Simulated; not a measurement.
Computed results, one entry a study.

```xyz
12
Lattice="4.059 0.000 0.000 0.000 4.059 0.000 0.000 0.000 24.123" Properties=species:S:1:pos:R:3 subject="Simulated STM of Ni monolayer on Fe(100), started ferromagnetic" method="plane-wave DFT, PBE, built-in PAW; Tersoff-Hamann images (and 3 further levels or steps)" program="unnamed code" settings_of_one_run="cutoff 420 eV, 16×16×1 k-mesh, Fermi-Dirac occupations, smearing width 0.05 eV, collinear spin, surface Ni monolayer on Fe(100), started ferromagnetic, biases (-0.1, -0.5, -1, 0.1, 0.5, 1) V, heights (2.5, 4) Å, PAW set soft 2, starting moments 2.5 2.5 2.5 2.5 2.5 2.5 2.5 2.5 2.5 2.5 3 3 μB" cost="6 runs, 56 min in all on 4 threads of Arm Neoverse V1, shared host (the runs of this entry)" notes="The run is spin-polarised, with a total moment of 28.00 μB a cell (absolute 29.34). The program’s warnings: given moment on shells, moment headroom below auto and published levels not confirmed. Windows of 0.1 eV or less hold few states of the mesh, so their images are sensitive to sampling. The in-plane cell was held at the value typed in, not relaxed." work_function="4.42 eV" filled_states_sample_bias_minus_0p1_v_setpoint_the_mean_density_at_2p5_a="corrugation 0.20 Å, highest over Ni" filled_states_sample_bias_minus_0p1_v_setpoint_the_mean_density_at_4_a="corrugation 0.034 Å, highest over Ni" filled_states_sample_bias_minus_0p5_v_setpoint_the_mean_density_at_2p5_a="corrugation 0.16 Å, highest over Ni" filled_states_sample_bias_minus_0p5_v_setpoint_the_mean_density_at_4_a="corrugation 0.021 Å, highest over Ni" filled_states_sample_bias_minus_1_v_setpoint_the_mean_density_at_2p5_a="corrugation 0.13 Å, highest over Ni" filled_states_sample_bias_minus_1_v_setpoint_the_mean_density_at_4_a="corrugation 0.017 Å, highest over Ni" empty_states_sample_bias_plus_0p1_v_setpoint_the_mean_density_at_2p5_a="corrugation 0.25 Å, highest over Ni" empty_states_sample_bias_plus_0p1_v_setpoint_the_mean_density_at_4_a="corrugation 0.046 Å, highest over Ni" empty_states_sample_bias_plus_0p5_v_setpoint_the_mean_density_at_2p5_a="corrugation 0.26 Å, highest over Ni" empty_states_sample_bias_plus_0p5_v_setpoint_the_mean_density_at_4_a="corrugation 0.064 Å, highest over Ni" empty_states_sample_bias_plus_1_v_setpoint_the_mean_density_at_2p5_a="corrugation 0.24 Å, highest over Ni" empty_states_sample_bias_plus_1_v_setpoint_the_mean_density_at_4_a="corrugation 0.059 Å, highest over Ni"
Fe    0.000    2.029    8.500
Fe    2.029    0.000    8.500
Fe    0.000    0.000    9.935
Fe    2.029    2.029    9.935
Fe    0.000    2.029   11.376
Fe    2.029    0.000   11.376
Fe    0.000    0.000   12.774
Fe    2.029    2.029   12.774
Fe    0.000    2.029   14.229
Fe    2.029    0.000   14.229
Ni    0.000    0.000   15.515
Ni    2.029    2.029   15.515
```

[Logs are printed without paths, hosts, clocks, repeated set-up lines and the standing remarks that a program may print on its own settings, such as how far it seeks lower states.]

[Hosts, paths, dates, database ids (printed as entryN), source tags and the programs' standing remarks are cut or masked in the printed files.]
